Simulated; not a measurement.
# Li chain started as a zigzag under tension and compression, part 2 of 4

Wanted: energy, moment and open channels of the Li chain started as a zigzag from 12 % compression to 30 % stretch.

DFT PBE, plane waves, PAW; relaxation of a chain's period (the session's first sound run).

So far, absolute moment (μB): step 2 (relaxation of atoms and period) 0.398.

### Step 3. At a strained period, period over the relaxed period 0.88, k-mesh 1×1×29

This step: DFT PBE, plane waves, PAW; relaxation at a fixed period.

The period is set to 0.88 times the relaxed one and the atoms relax within it: the two rows can move towards or away from each other, so bond angles take up part of the strain.

The cell differs from the one that the last finished run ended in (c 3.237 → 2.848 Å).

Contents of input.yaml:

```yaml
crystal:
  lattice:
    - [9.0, 0.0, 0.0]
    - [0.0, 7.5, 0.0]
    - [0.0, 0.0, 2.8483730168]
  atoms:
    - { symbol: Li, position: [0.365582281, 0.5, 0.0], spin: 0.5 }
    - { symbol: Li, position: [0.634417719, 0.5, 0.5], spin: 0.5 }
magnetization:
  spin_polarized: true
kpoints:
  mp_grid: { grid: [1, 1, 29] }
scf:
  occupations: { method: fermi_dirac, width: 0.05 }
hamiltonian:
  xc: pbe
relax:
  max_steps: 40
```

On the command line:

```console
> dft run input.yaml --threads 4 --pin off --max-ram 8192MiB --backend cpu --events-out ev --progress --plain --runs-dir out
```

Numbers of over 12 decimals in the logs are rounded to 6 here.

The log of the run:

```text
[...]
Crystal: 2 atoms, lattice volume = 192.265 Å³
Basis set: ecut = 420 eV, 3771 PW (Γ), exchange–correlation on 128×108×40 points (8 copies of the dense FFT grid, shifted against one another)
Bands: 8, of which v1, the nominal top of the filled ones, is band 3 counted from 1 (2 counted from 0)
Symmetry: 8 space group operations
[...]
k-points: 15 of 29
[...]
Starting moments: Σ|m| = 1 μB on 2 of 2 sites
[...]
SCF iter   1: F=—  HF=-407.825914 eV  |F-HF|=—  |Δ(HF+E_count)|=         —  Δρ=2.33e-2 (↑2.31e-2 ↓2.33e-2)  dr2=1.82e0  dr2_m=8.80e-1  M=0.192 μB ∫|m|=0.193 μB  β_m=0.30  ethr=3.10e-3  ⟨swp⟩=5.7  Hψ=1763  notcnv=0
[...]
SCF iter  15: F=-407.802720 eV  HF=-407.802720 eV  |F-HF|=7.99e-9  |Δ(HF+E_count)|=   5.66e-8  Δρ=1.01e-6 (↑1.01e-6 ↓3.53e-7)  dr2=4.90e-9  dr2_m=5.64e-10  M=0.414 μB ∫|m|=0.518 μB  ethr=9.09e-10  ⟨swp⟩=2.8  Hψ=481  notcnv=0
SCF 1 converged in 15 iterations: F = -407.802720 eV  dr2 = 4.90e-9
[...]
relax step   1: F+E_penalty+E_count = -407.80271975 eV  Δ(F+E_penalty+E_count) = +0.000e0 eV  max|allowed force component| = 1.203e-1 eV/Å  Δτ_max = 0.0000 Å  (15 SCF iters, dr2 threshold 2.50e-6 eV, accepted)
[...]
SCF iter   8: F=-407.808487 eV  HF=-407.808487 eV  |F-HF|=3.35e-10  |Δ(HF+E_count)|=   3.65e-9  Δρ=6.32e-8 (↑6.32e-8 ↓5.79e-8)  dr2=3.05e-11  dr2_m=4.57e-12  M=0.422 μB ∫|m|=0.547 μB  ethr=2.95e-11  ⟨swp⟩=1.0  Hψ=634  notcnv=0
SCF 2 converged in 8 iterations: F = -407.808487 eV  dr2 = 3.05e-11
relax step   2: F+E_penalty+E_count = -407.80848678 eV  Δ(F+E_penalty+E_count) = -5.767e-3 eV  max|allowed force component| = 1.392e-2 eV/Å  Δτ_max = 0.0570 Å  (8 SCF iters, dr2 threshold 9.05e-7 eV, accepted)
SCF iter   1: F=—  HF=-407.808006 eV  |F-HF|=—  |Δ(HF+E_count)|=         —  Δρ=3.72e-4 (↑3.72e-4 ↓3.66e-4)  dr2=7.40e-5  dr2_m=2.36e-4  M=0.421 μB ∫|m|=0.543 μB  β_m=0.30  ethr=1.22e-5  ⟨swp⟩=2.5  Hψ=946  notcnv=0  defer=4
[...]
SCF iter   7: F=-407.808579 eV  HF=-407.808579 eV  |F-HF|=3.15e-11  |Δ(HF+E_count)|=   1.04e-9  Δρ=7.45e-8 (↑7.45e-8 ↓4.16e-8)  dr2=2.45e-11  dr2_m=4.91e-12  M=0.421 μB ∫|m|=0.544 μB  ethr=1.84e-12  ⟨swp⟩=1.0  Hψ=669  notcnv=0
SCF 3 converged in 7 iterations: F = -407.808579 eV  dr2 = 2.45e-11
relax step   3: F+E_penalty+E_count = -407.80857855 eV  Δ(F+E_penalty+E_count) = -9.177e-5 eV  max|allowed force component| = 9.031e-4 eV/Å  Δτ_max = 0.0062 Å  (7 SCF iters, accepted)
SCF converged after 7 iterations
Magnetization: 0.4214 μB (3.2107 up, 2.7893 down)
Absolute magnetization: 0.5450 μB (∫|ρ↑−ρ↓|, with the PAW one-centre terms)
[...]
Per-site moments (μB) at R_I (Å): [(0.050631, 1.174954), (0.050631, 1.174954)]
Free energy (F): -407.808579 eV
[...]
Internal energy: -407.801183 eV  (E = F + TS)
E sigma→0 (E₀):  -407.804881 eV
Entropy (-TS):   -0.007395 eV (-3.698 meV/atom)
Fermi energy:    -1.706813 eV
[...]
--- Forces (eV/Å), atoms counted from 1 ---
  atom   1  Li     0.00090315     0.00000000     0.00000000
  atom   2  Li    -0.00090315     0.00000000     0.00000000
  max |Σ_I F_I| component: 0.00e0 eV/Å
--- Relaxed structure (3 steps of the walk, 3 accepted, 0 SCFs on fresh bases) ---
  F+E_penalty+E_count = -407.80857855 eV   max|allowed force component| = 9.031e-4 eV/Å
  atoms:
    - { symbol: Li, position: [0.359931, 0.5, 0.0] }
    - { symbol: Li, position: [0.640069, 0.5, 0.500000] }
```

Wall time 5.7 s (4 threads of Arm Neoverse N1, shared host); peak memory 0.38 GiB; 21 s of CPU time.

The steps of the relaxation:

| step | energy less that of the first step (eV) | largest force component (eV/Å) |
| --- | --- | --- |
| 1 | 0.0000 | 0.1203 |
| 2 | -0.0058 | 0.0139 |
| 3 | -0.0059 | 0.0009 |

Forces are held to the 8 operations that the run works with; a distortion that breaks them can't arise in this run.

The atoms that moved most (Å):

| atom | dx | dy | dz | length |
| --- | --- | --- | --- | --- |
| Li1 | -0.051 | 0.000 | 0.000 | 0.051 |
| Li2 | 0.051 | 0.000 | 0.000 | 0.051 |

The relaxed structure:

```xyz
2
Lattice="9.0000 0.0000 0.0000 0.0000 7.5000 0.0000 0.0000 0.0000 2.8484" Properties=species:S:1:pos:R:3
Li    3.2394    3.7500    0.0000
Li    5.7606    3.7500    1.4242
```

Numbers from this step:

```
energy at zero smearing : -407.8049 eV
total moment            : 0.4214 μB
absolute moment         : 0.5450 μB
```

The relaxation ends 2.9 meV an atom lower, with a largest force component of 9.0e-4 eV/Å.

### Step 4. The chain at a fixed length, period over the relaxed period 0.88, k-mesh 1×1×29

This step: DFT PBE, plane waves, PAW; channels and complex bands of a perfect chain.

The period is set to 0.88 times the relaxed one: the two rows can move towards or away from each other, so bond angles take up part of the strain.

input.yaml, the sections that differ from step 3:

```yaml
crystal:
  lattice:
    - [9.0, 0.0, 0.0]
    - [0.0, 7.5, 0.0]
    - [0.0, 0.0, 2.8483730168]
  atoms:
    - { symbol: Li, position: [0.3599306719, 0.5, 0.0], spin: 0.05 }
    - { symbol: Li, position: [0.6400693281, 0.5, 0.5], spin: 0.05 }
output:
  transmission:
    e_range: [-2, 2]
    de: 0.035
    kmesh: [1, 1]
    reduced_basis: true
    leads: [[0, 0]]
  stress: true
# magnetization, kpoints, scf, hamiltonian: as in step 3
# relax: removed
```

The log of the run:

```text
[...]
Crystal: 2 atoms, lattice volume = 192.265 Å³
Basis set: ecut = 420 eV, 3771 PW (Γ)
Bands: 8, of which v1, the nominal top of the filled ones, is band 3 counted from 1 (2 counted from 0)
Symmetry: 8 space group operations
[...]
k-points: 15 of 29
[...]
Starting moments: Σ|m| = 0.1 μB on 2 of 2 sites
[...]
SCF iter   1: F=—  HF=-408.190944 eV  |F-HF|=—  |Δ(HF+E_count)|=         —  Δρ=6.48e-3 (↑6.37e-3 ↓6.48e-3)  dr2=1.71e0  dr2_m=8.74e-3  M=0.030 μB ∫|m|=0.030 μB  β_m=0.30  ethr=3.10e-3  ⟨swp⟩=5.8  Hψ=1745  notcnv=0
[...]
SCF iter  15: F=—  HF=-407.806913 eV  |F-HF|=—  |Δ(HF+E_count)|=   4.63e-3  Δρ=3.18e-4 (↑2.14e-4 ↓3.18e-4)  dr2=9.68e-4  dr2_m=9.68e-5  M=0.413 μB ∫|m|=0.496 μB  β_m=0.30  ethr=5.22e-8  ⟨swp⟩=2.9  Hψ=501  notcnv=0
[...]
spin-set hold released at iteration 15 (site moments' squared step at or under half its running peak, from the soft ceiling on): the magnetisation degrees of freedom join the quasi-Newton model from the next iteration; the mixer history was flushed
SCF iter  16: F=—  HF=-407.807265 eV  |F-HF|=—  |Δ(HF+E_count)|=   3.52e-4  Δρ=2.44e-4 (↑1.96e-4 ↓2.44e-4)  dr2=3.94e-4  dr2_m=7.30e-5  M=0.415 μB ∫|m|=0.504 μB  β_m=0.59  ethr=5.22e-8  ⟨swp⟩=2.2  Hψ=427  notcnv=0
[...]
SCF iter  22: F=-407.808597 eV  HF=-407.808597 eV  |F-HF|=1.51e-9  |Δ(HF+E_count)|=  6.49e-10  Δρ=4.21e-8 (↑3.22e-8 ↓4.21e-8)  dr2=5.16e-12  dr2_m=1.87e-12  M=0.421 μB ∫|m|=0.544 μB  ethr=8.79e-12  ⟨swp⟩=3.9  Hψ=926  notcnv=0
SCF 1 converged in 22 iterations: F = -407.808597 eV  dr2 = 5.16e-12
[...]
transmission: 8 of 48 steps passed
transmission: 12 of 48 steps passed
[...]
transmission: 48 of 48 steps passed
SCF converged after 22 iterations
Magnetization: 0.4214 μB (3.2107 up, 2.7893 down)
Absolute magnetization: 0.5450 μB (∫|ρ↑−ρ↓|, with the PAW one-centre terms)
[...]
Per-site moments (μB) at R_I (Å): [(0.050625, 1.174954), (0.050625, 1.174954)]
Free energy (F): -407.808597 eV
[...]
Internal energy: -407.801201 eV  (E = F + TS)
E sigma→0 (E₀):  -407.804899 eV
Entropy (-TS):   -0.007395 eV (-3.698 meV/atom)
Fermi energy:    -1.706783 eV
[...]
--- Stress (GPa, compression-positive) ---
        0.241771       0.000000       0.000000
        0.000000      -0.374919       0.000000
        0.000000       0.000000       1.114172
  P = ⅓ Tr σ = 0.3270 GPa (3.270 kbar)
--- Band table (eV; the first three rows and the last of 30) ---
[...]
--- Transmission ---
  basis      : 595 plane waves across, 4 finite elements along
  points     : 1, standing for a mesh of 1 x 1
  filling    : by the input's occupations and mesh, since the crystals that have channels conduct as metals do. If one of these is a semiconductor, that mesh has misplaced its level
  energies   : 115 from -2.000000 to 1.990000 eV about the Fermi level, 0.035000 eV apart; the leads are filled to 0.000000 eV, and channels, transmission and decay are at -0.005000 eV
  crystal 0  : Li2, at the sites [0, 0], period 2.8484 Å: whole cells are its period
    offset         : up to 0.0000 Å between an atom of the period and one for which it stands
    filled         : 2.8 meV under the level at which it is neutral
    channels       : 2.000000e0 up, 1.000000e0 down
    conductance    : 1.7218e14 S/m² at 300 K; may be off by some 0.0 % by where its bands' edges are placed, 0.0 % from the distance to neutral
```

The job ended after 40 s (4 threads; peak memory 0.51 GiB; 2.3 min of CPU time).

The column dr2 measures how far the density is from self-consistency, as an energy; F and HF (Harris–Foulkes) agree once it is small.

This step gave:

| Item | Value |
| --- | --- |
| channels at the energy nearest the Fermi level, spin up | 2 |
| channels at the energy nearest the Fermi level, spin down | 1 |
| conductance of the lead as this run defines it | 1.500 G₀ |
| band gap | 0 eV |

Open channels of the lead against energy, zero at the Fermi level:

| energy (eV) | spin up | spin down |
| --- | --- | --- |
| -2.000 | 1 | 0 |
| -1.790 | 1 | 1 |
| -1.615 | 1 | 1 |
| -1.405 | 1 | 1 |
| -1.195 | 1 | 1 |
| -0.985 | 1 | 1 |
| -0.810 | 1 | 1 |
| -0.600 | 1 | 1 |
| -0.390 | 2 | 1 |
| -0.215 | 2 | 1 |
| -0.005 | 2 | 1 |
| 0.205 | 2 | 1 |
| 0.415 | 3 | 2 |
| 0.590 | 4 | 2 |
| 0.800 | 4 | 4 |
| 1.010 | 4 | 4 |
| 1.185 | 2 | 4 |
| 1.395 | 2 | 4 |
| 1.605 | 2 | 2 |
| 1.815 | 2 | 2 |

At the computed energy nearest the Fermi level there are 2 spin-up and 1 spin-down channels, and the thermal average gives 1.50 G₀.

### Step 5. At a strained period, period over the relaxed period 0.92, k-mesh 1×1×27

This step: DFT PBE, plane waves, PAW; relaxation at a fixed period.

The period is set to 0.92 times the relaxed one and the atoms relax within it: the two rows can move towards or away from each other, so bond angles take up part of the strain.

The cell differs from the one that the last finished run ended in (c 2.848 → 2.978 Å).

input.yaml, the sections that differ from step 4:

```yaml
crystal:
  lattice:
    - [9.0, 0.0, 0.0]
    - [0.0, 7.5, 0.0]
    - [0.0, 0.0, 2.9778445175]
  atoms:
    - { symbol: Li, position: [0.365582281, 0.5, 0.0], spin: 0.5 }
    - { symbol: Li, position: [0.634417719, 0.5, 0.5], spin: 0.5 }
kpoints:
  mp_grid: { grid: [1, 1, 27] }
relax:
  max_steps: 40
# magnetization, scf, hamiltonian: as in step 4
# output: removed
```

The log of the run:

```text
[...]
Crystal: 2 atoms, lattice volume = 201.005 Å³
Basis set: ecut = 420 eV, 3879 PW (Γ), exchange–correlation on 128×108×40 points (8 copies of the dense FFT grid, shifted against one another)
Bands: 8, of which v1, the nominal top of the filled ones, is band 3 counted from 1 (2 counted from 0)
Symmetry: 8 space group operations
[...]
k-points: 14 of 27
[...]
--- Forces (eV/Å), atoms counted from 1 ---
  atom   1  Li    -0.00133972     0.00000000     0.00000000
  atom   2  Li     0.00133972     0.00000000     0.00000000
  max |Σ_I F_I| component: 0.00e0 eV/Å
--- Relaxed structure (3 steps of the walk, 3 accepted, 0 SCFs on fresh bases) ---
  F+E_penalty+E_count = -407.85522644 eV   max|allowed force component| = 1.340e-3 eV/Å
  atoms:
    - { symbol: Li, position: [0.361280, 0.5, 0.0] }
    - { symbol: Li, position: [0.638720, 0.5, 0.5] }
[key lines of the parts left out:]
SCF converged after 4 iterations
Magnetization: 0.4132 μB (3.2066 up, 2.7934 down)
Free energy (F): -407.855226 eV
Fermi energy:    -1.740403 eV
```

Wall time 5.3 s (4 threads); peak memory 0.38 GiB.

Step by step:

| step | energy less that of the first step (eV) | largest force component (eV/Å) |
| --- | --- | --- |
| 1 | 0.0000 | 0.0865 |
| 2 | -0.0033 | 0.0013 |
| 3 | -0.0033 | 0.0013 |

The run keeps the 8 symmetry operations that it works with, so distortions that break them were not tested.

The atoms that moved most (Å):

| atom | dx | dy | dz | length |
| --- | --- | --- | --- | --- |
| Li1 | -0.039 | 0.000 | 0.000 | 0.039 |
| Li2 | 0.039 | 0.000 | 0.000 | 0.039 |

The relaxed structure:

```xyz
2
Lattice="9.0000 0.0000 0.0000 0.0000 7.5000 0.0000 0.0000 0.0000 2.9778" Properties=species:S:1:pos:R:3
Li    3.2515    3.7500    0.0000
Li    5.7485    3.7500    1.4889
```

The relaxation ends 1.7 meV an atom lower, with a largest force component of 0.0013 eV/Å.

### Step 6. The chain at a fixed length, period over the relaxed period 0.92, k-mesh 1×1×27

This step: DFT PBE, plane waves, PAW; channels and complex bands of a perfect chain.

The period is set to 0.92 times the relaxed one: the two rows can move towards or away from each other, so bond angles take up part of the strain.

input.yaml, the sections that differ from step 5:

```yaml
crystal:
  lattice:
    - [9.0, 0.0, 0.0]
    - [0.0, 7.5, 0.0]
    - [0.0, 0.0, 2.9778445175]
  atoms:
    - { symbol: Li, position: [0.3612795959, 0.5, 0.0], spin: 0.05 }
    - { symbol: Li, position: [0.6387204041, 0.5, 0.5], spin: 0.05 }
output:
  transmission:
    e_range: [-2, 2]
    de: 0.035
    kmesh: [1, 1]
    reduced_basis: true
    leads: [[0, 0]]
  stress: true
# magnetization, kpoints, scf, hamiltonian: as in step 5
# relax: removed
```

The log of the run:

```text
[...]
Crystal: 2 atoms, lattice volume = 201.005 Å³
Basis set: ecut = 420 eV, 3879 PW (Γ)
Bands: 8, of which v1, the nominal top of the filled ones, is band 3 counted from 1 (2 counted from 0)
Symmetry: 8 space group operations
[...]
k-points: 14 of 27
[...]
Starting moments: Σ|m| = 0.1 μB on 2 of 2 sites
[...]
--- Transmission ---
  basis      : 595 plane waves across, 4 finite elements along
  points     : 1, standing for a mesh of 1 x 1
[...]
crystal 0  : Li2, at the sites [0, 0], period 2.9778 Å: whole cells are its period
[...]
filled         : 6.3 meV over the level at which it is neutral
    channels       : 2.000000e0 up, 1.000000e0 down
[...]
[key lines of the parts left out:]
SCF converged after 20 iterations
Magnetization: 0.4131 μB (3.2066 up, 2.7934 down)
Free energy (F): -407.855223 eV
Fermi energy:    -1.740356 eV
P = ⅓ Tr σ = 0.1485 GPa (1.485 kbar)
```

The job ended after 38 s (4 threads; peak memory 0.51 GiB).

At the computed energy nearest the Fermi level there are 2 spin-up and 1 spin-down channels, and the thermal average gives 1.50 G₀.

### Step 7. Strain along the wire, period over the relaxed period 0.96, k-mesh 1×1×26

This step: DFT PBE, plane waves, PAW; relaxation at a fixed period.

The period is set to 0.96 times the relaxed one and the atoms relax within it: the two rows can move towards or away from each other, so bond angles take up part of the strain.

The cell differs from the one that the last finished run ended in (c 2.978 → 3.107 Å).

input.yaml, the sections that differ from step 6:

```yaml
crystal:
  lattice:
    - [9.0, 0.0, 0.0]
    - [0.0, 7.5, 0.0]
    - [0.0, 0.0, 3.1073160183]
  atoms:
    - { symbol: Li, position: [0.365582281, 0.5, 0.0], spin: 0.5 }
    - { symbol: Li, position: [0.634417719, 0.5, 0.5], spin: 0.5 }
kpoints:
  mp_grid: { grid: [1, 1, 26] }
relax:
  max_steps: 40
# magnetization, scf, hamiltonian: as in step 6
# output: removed
```

The log of the run:

```text
[...]
Crystal: 2 atoms, lattice volume = 209.744 Å³
Basis set: ecut = 420 eV, 4097 PW (Γ), exchange–correlation on 128×108×48 points (8 copies of the dense FFT grid, shifted against one another)
Bands: 8, of which v1, the nominal top of the filled ones, is band 3 counted from 1 (2 counted from 0)
Symmetry: 8 space group operations
[...]
k-points: 14 of 26
[...]
--- Forces (eV/Å), atoms counted from 1 ---
  atom   1  Li    -0.00456178     0.00000000     0.00000000
  atom   2  Li     0.00456178     0.00000000     0.00000000
  max |Σ_I F_I| component: 0.00e0 eV/Å
--- Relaxed structure (3 steps of the walk, 3 accepted, 0 SCFs on fresh bases) ---
  F+E_penalty+E_count = -407.87863537 eV   max|allowed force component| = 4.562e-3 eV/Å
  atoms:
    - { symbol: Li, position: [0.363261, 0.5, 0.0] }
    - { symbol: Li, position: [0.636739, 0.5, 0.5] }
[key lines of the parts left out:]
SCF converged after 2 iterations
Magnetization: 0.3746 μB (3.1873 up, 2.8127 down)
Free energy (F): -407.878635 eV
Fermi energy:    -1.766114 eV
```

Run time: 4.2 s. Hardware: 4 threads; peak memory 0.4 GiB; 16 s of CPU time.

Step by step:

| step | energy less that of the first step (eV) | largest force component (eV/Å) |
| --- | --- | --- |
| 1 | 0.0000 | 0.0486 |
| 2 | -0.0011 | 0.0046 |
| 3 | -0.0011 | 0.0046 |

Forces are held to the 8 operations that the run works with; a distortion that breaks them can't arise in this run.

The atoms that moved most (Å):

| atom | dx | dy | dz | length |
| --- | --- | --- | --- | --- |
| Li1 | -0.021 | 0.000 | 0.000 | 0.021 |
| Li2 | 0.021 | 0.000 | 0.000 | 0.021 |

The relaxed structure:

```xyz
2
Lattice="9.0000 0.0000 0.0000 0.0000 7.5000 0.0000 0.0000 0.0000 3.1073" Properties=species:S:1:pos:R:3
Li    3.2694    3.7500    0.0000
Li    5.7306    3.7500    1.5537
```

The relaxation ends 0.5 meV an atom lower, with a largest force component of 0.0046 eV/Å.

### Step 8. The chain at a fixed length, period over the relaxed period 0.96, k-mesh 1×1×26

This step: DFT PBE, plane waves, PAW; channels and complex bands of a perfect chain.

The period is set to 0.96 times the relaxed one: the two rows can move towards or away from each other, so bond angles take up part of the strain.

input.yaml, the sections that differ from step 7:

```yaml
crystal:
  lattice:
    - [9.0, 0.0, 0.0]
    - [0.0, 7.5, 0.0]
    - [0.0, 0.0, 3.1073160183]
  atoms:
    - { symbol: Li, position: [0.3632611799, 0.5, 0.0], spin: 0.5 }
    - { symbol: Li, position: [0.6367388201, 0.5, 0.5], spin: 0.5 }
output:
  transmission:
    e_range: [-2, 2]
    de: 0.035
    kmesh: [1, 1]
    reduced_basis: true
    leads: [[0, 0]]
  stress: true
# magnetization, kpoints, scf, hamiltonian: as in step 7
# relax: removed
```

The log of the run:

```text
[...]
Crystal: 2 atoms, lattice volume = 209.744 Å³
Basis set: ecut = 420 eV, 4097 PW (Γ)
Bands: 8, of which v1, the nominal top of the filled ones, is band 3 counted from 1 (2 counted from 0)
Symmetry: 8 space group operations
[...]
k-points: 14 of 26
[...]
Starting moments: Σ|m| = 1 μB on 2 of 2 sites
[...]
--- Transmission ---
  basis      : 595 plane waves across, 4 finite elements along
  points     : 1, standing for a mesh of 1 x 1
[...]
crystal 0  : Li2, at the sites [0, 0], period 3.1073 Å: whole cells are its period
[...]
filled         : 1.5 meV over the level at which it is neutral
    channels       : 2.000000e0 up, 1.000000e0 down
[...]
[key lines of the parts left out:]
SCF converged after 17 iterations
Magnetization: 0.3746 μB (3.1873 up, 2.8127 down)
Free energy (F): -407.878634 eV
Fermi energy:    -1.766103 eV
P = ⅓ Tr σ = 0.0154 GPa (0.154 kbar)
```

Wall time 44 s (4 threads); peak memory 0.52 GiB.

At the computed energy nearest the Fermi level there are 2 spin-up and 1 spin-down channels, and the thermal average gives 1.50 G₀.

[end of part 2 of 4]

[Logs are printed without paths, hosts, clocks, repeated set-up lines and the standing remarks that a program may print on its own settings, such as how far it seeks lower states.]

[Hosts, paths, dates, database ids (printed as entryN), source tags and the programs' standing remarks are cut or masked in the printed files.]
